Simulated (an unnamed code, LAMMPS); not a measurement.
# Liquid aqueous KCl at 298 K (187 atoms): from LDA to hybrid functionals, part 4 of 4

What does exact exchange change in liquid aqueous KCl at 298 K (187 atoms)?

unnamed code; Kohn-Sham DFT, PBE, PAW (set soft_2), plane waves.

The cell: 59 O, 118 H, 5 K and 5 Cl. The network of contacts between molecules at the start is that of the classical potential that made the cell. The functional has no dispersion term. Only the Γ point is sampled, in a cell whose shortest periodic width is 13 Å.

So far. Step 9 (Functional B3LYP): Forces differ from the reference by 317 meV/Å r.m.s., 58 % of their size; the pressure by -1.3 GPa and the gap by +2.0 eV. Step 10 (Other settings): Forces differ from the reference by 25 meV/Å r.m.s., 4.5 % of their size; the pressure by -0.16 GPa and the gap by -0.022 eV.

### Step 13. Distances and neighbours

Bonds and neighbours are counted at the geometry of the runs.

Density 1.17 g/cm³, 10.89 Å³ an atom.

Pair distribution functions g(r), in bins of 0.2 Å:

| r (Å) | total | H-H | H-O | H-Cl | H-K | O-O | O-Cl |
| --- | --- | --- | --- | --- | --- | --- | --- |
| 0.90 | 2.92 | 0.00 | 7.35 | 0.00 | 0.00 | 0.00 | 0.00 |
| 1.10 | 2.56 | 0.00 | 6.40 | 0.00 | 0.00 | 0.00 | 0.00 |
| 1.30 | 0.00 | 0.00 | 0.00 | 0.00 | 0.00 | 0.00 | 0.00 |
| 1.50 | 0.04 | 0.00 | 0.09 | 0.00 | 0.00 | 0.00 | 0.00 |
| 1.70 | 1.48 | 2.68 | 1.04 | 0.00 | 0.00 | 0.00 | 0.00 |
| 1.90 | 0.54 | 0.35 | 0.92 | 1.05 | 0.00 | 0.00 | 0.00 |
| 2.10 | 0.42 | 0.57 | 0.24 | 2.79 | 0.00 | 0.00 | 0.00 |
| 2.30 | 0.68 | 1.15 | 0.26 | 3.43 | 0.00 | 0.00 | 0.00 |
| 2.50 | 0.76 | 1.53 | 0.17 | 0.88 | 0.22 | 0.21 | 0.00 |
| 2.70 | 0.82 | 0.75 | 0.55 | 0.38 | 0.36 | 1.92 | 0.00 |
| 2.90 | 0.98 | 0.77 | 0.85 | 0.16 | 1.29 | 2.03 | 1.24 |
| 3.10 | 1.03 | 0.77 | 1.25 | 0.00 | 2.29 | 0.92 | 3.40 |
| 3.30 | 1.16 | 0.86 | 1.42 | 0.77 | 2.02 | 0.93 | 2.81 |
| 3.50 | 1.12 | 0.99 | 1.27 | 1.25 | 1.92 | 0.95 | 0.92 |
| 3.70 | 1.21 | 1.22 | 1.20 | 1.92 | 1.20 | 1.33 | 0.61 |
| 3.90 | 1.06 | 1.14 | 1.08 | 1.18 | 0.82 | 1.02 | 0.17 |
| 4.10 | 1.04 | 1.05 | 1.01 | 1.14 | 0.81 | 1.24 | 0.65 |
| 4.30 | 1.04 | 1.05 | 1.09 | 0.67 | 0.81 | 1.10 | 0.45 |
| 4.50 | 1.05 | 1.15 | 0.99 | 1.14 | 0.41 | 0.87 | 2.20 |
| 4.70 | 0.95 | 0.95 | 0.94 | 1.18 | 0.68 | 1.01 | 0.86 |
| 4.90 | 0.89 | 0.98 | 0.75 | 0.80 | 1.50 | 0.77 | 1.58 |
| 5.10 | 1.04 | 0.93 | 1.06 | 1.32 | 1.21 | 1.04 | 1.58 |
| 5.30 | 0.95 | 0.88 | 1.01 | 1.26 | 1.07 | 1.01 | 0.79 |
| 5.50 | 0.98 | 1.04 | 0.98 | 0.91 | 1.14 | 0.75 | 0.91 |
| 5.70 | 0.89 | 0.88 | 0.91 | 0.97 | 0.97 | 0.80 | 0.94 |
| 5.90 | 0.97 | 0.91 | 1.01 | 0.79 | 1.15 | 1.06 | 0.64 |
| 6.10 | 0.96 | 1.02 | 0.91 | 0.71 | 0.93 | 1.14 | 1.04 |

Bonds by pair of elements; cutoffs follow the first minimum of g(r), held within bounds set by covalent radii, and pairs that aren't listed don't count as bonded:

| pair A-B | cutoff (Å) | bonds | mean length (Å) | spread (Å) | shortest (Å) | B about A | A about B |
| --- | --- | --- | --- | --- | --- | --- | --- |
| H-O | 1.21 | 118 | 1 | 0 | 1 | 1 | 2 |
| O-K | 3.18 | 29 | 2.76 | 0.137 | 2.52 | 0.492 | 5.8 |
| Cl-K | 3.57 | 3 | 3.40 | 0.135 | 3.21 | 0.6 | 0.6 |

How many atoms have how many bonded neighbours:

| element | mean | 0 | 1 | 2 | 3 | 4 | 6 | 7 |
| --- | --- | --- | --- | --- | --- | --- | --- | --- |
| Cl | 0.6 | 2 | 3 | 0 | 0 | 0 | 0 | 0 |
| H | 1 | 0 | 118 | 0 | 0 | 0 | 0 | 0 |
| K | 6.4 | 0 | 0 | 0 | 0 | 0 | 3 | 2 |
| O | 2.49 | 0 | 0 | 34 | 21 | 4 | 0 | 0 |

Hydrogen bonds between water molecules (O–O under 3.5 Å, H–O···O angle under 30°):

| hydrogen bonds to other water | molecules |
| --- | --- |
| 0 | 3 |
| 1 | 6 |
| 2 | 25 |
| 3 | 14 |
| 4 | 9 |
| 5 | 2 |

First shells of the ions:

| ion | count | shell | mean number |
| --- | --- | --- | --- |
| K | 5 | water O within 3.6 A | 6.4 |

Counting bonds as in the table, 60 % of Cl atoms have 1, all H atoms have 1, 60 % of K atoms have 6 and 58 % of O atoms have 2 bonded neighbours. The 59 water molecules hold 2.44 hydrogen bonds each to other water on average, with a mean O–O distance of 2.85 Å. Ion shells in this frame: K 6.4 (water O within 3.6 Å).

Local excerpt of 10 atoms (numbers count through the whole input) about H174, which bears the longest force; x, y, z are measured from there.

| atom | x | y | z | distance (Å) | bonds | Löwdin charge (e) | Fx | Fy | Fz (eV/Å) |
| --- | --- | --- | --- | --- | --- | --- | --- | --- | --- |
| H174 | 0.00 | 0.00 | 0.00 | 0.00 | 1 | 0.37 | -1.31 | -0.64 | -1.03 |
| O172 | -0.97 | -0.12 | -0.20 | 1.00 | 3 | -0.77 | -0.23 | 0.82 | 0.96 |
| O157 | 1.61 | 0.03 | -0.09 | 1.61 | 2 | -0.68 | 0.71 | 0.88 | 0.53 |
| H173 | -1.08 | -0.70 | -1.01 | 1.63 | 1 | 0.37 | 0.52 | 0.00 | 0.73 |
| H158 | 1.38 | 0.84 | 0.45 | 1.67 | 1 | 0.38 | 0.70 | -0.40 | -0.45 |
| H146 | 1.68 | -1.71 | 0.23 | 2.41 | 1 | 0.38 | -0.17 | -0.61 | 0.65 |
| H159 | 2.53 | 0.14 | -0.47 | 2.58 | 1 | 0.40 | -0.47 | -0.19 | -0.05 |
| H177 | -1.79 | 1.84 | -1.11 | 2.80 | 1 | 0.42 | 0.32 | -0.75 | -1.05 |
| O103 | 0.75 | 2.50 | 1.12 | 2.84 | 2 | -0.69 | -0.40 | -0.07 | 0.46 |
| O121 | -1.05 | -1.81 | -2.09 | 2.96 | 3 | -0.67 | -0.05 | -0.56 | -1.07 |

The column of bonds counts only the pairs H-O within 1.21 Å, O-K within 3.18 Å, Cl-K within 3.57 Å; other neighbours, such as metal atoms beside each other in a compound, aren't counted, and periodic images can show an atom twice.

### Step 14. Outcome

| Quantity | Value |
| --- | --- |
| free energy per atom | -259.2451 eV/atom |
| pressure | -1.233 GPa |
| r.m.s. force component | 0.5489 eV/Å |
| gap (highest filled to lowest empty level) | 3.716 eV |
| wall time of the 8 DFT runs | 2.9 min |

What this shows: In order of size, the gap is 3.44 eV (LDA), 3.69 eV (PBEsol), 3.72 eV (PBE), 4.30 eV (r2SCAN), 5.51 eV (HSE06), 5.74 eV (B3LYP) and 6.29 eV (PBE0). Among the changes of functional, dispersion, potentials or spin set against this reference that can be judged, functional PBE0 moves the forces most, by 349 meV/Å r.m.s. (64 %). Left aside here: crystal.symmetry.detect = false and hamiltonian.pseudopotentials.kind = "nc" (25 meV/Å). The gap changes by +1.80 eV with HSE06.

The highest filled and lowest empty levels differ by 3.72 eV (at Γ alone); a semilocal functional tends to put such gaps too low. In a disordered cell it changes from sample to sample and from frame to frame. Counting bonds as in the table, 60 % of Cl atoms have 1, all H atoms have 1, 60 % of K atoms have 6 and 58 % of O atoms have 2 bonded neighbours. The 59 water molecules hold 2.44 hydrogen bonds each to other water on average, with a mean O–O distance of 2.85 Å.

Caveats: The force components of 0.55 eV/Å r.m.s. reflect the temperature of the frame as well as the gap between the generating potential and DFT, above all in bond lengths inside molecules. The pressure of a single frame lacks the kinetic term.

Measured cost of this study's runs, whether or not they are used above (K5H118Cl5O59, 187 atoms), on shared hosts:

| program | run | level | k-mesh | cutoff | hardware | wall time |
| --- | --- | --- | --- | --- | --- | --- |
| unnamed code | SCF and DOS | PBE | 1×1×1 | 420 eV | 1 × NVIDIA H100 80GB HBM3 with 5 threads of AMD EPYC 7R13 (Zen 3) | 3 s |
| unnamed code | SCF and DOS | HSE06 | 1×1×1 | 420 eV | 1 × NVIDIA H100 80GB HBM3 with 5 threads of AMD EPYC 7R13 (Zen 3) | 45 s |
| unnamed code | SCF and DOS | r2SCAN | 1×1×1 | 500 eV | 1 × NVIDIA H100 80GB HBM3 with 5 threads of AMD EPYC 7R13 (Zen 3) | 7.2 s |
| unnamed code | SCF and DOS | LDA | 1×1×1 | 420 eV | 1 × NVIDIA H100 80GB HBM3 with 5 threads of AMD EPYC 7R13 (Zen 3) | 4.5 s |
| unnamed code | SCF and DOS | PBE0 | 1×1×1 | 420 eV | 1 × NVIDIA H100 80GB HBM3 with 5 threads of AMD EPYC 7R13 (Zen 3) | 52 s |
| unnamed code | SCF and DOS | PBEsol | 1×1×1 | 420 eV | 1 × NVIDIA H100 80GB HBM3 with 5 threads of AMD EPYC 7R13 (Zen 3) | 5.8 s |
| unnamed code | SCF and DOS | B3LYP | 1×1×1 | 420 eV | 1 × NVIDIA H100 80GB HBM3 with 5 threads of AMD EPYC 7R13 (Zen 3) | 51 s |
| unnamed code | SCF and DOS | PBE | 1×1×1 | 1240 eV | 1 × NVIDIA H100 80GB HBM3 with 5 threads of AMD EPYC 7R13 (Zen 3) | 7.4 s |

[Hosts, paths, dates, database ids (printed as entryN), source tags and the programs' standing remarks are cut or masked in the printed files.]
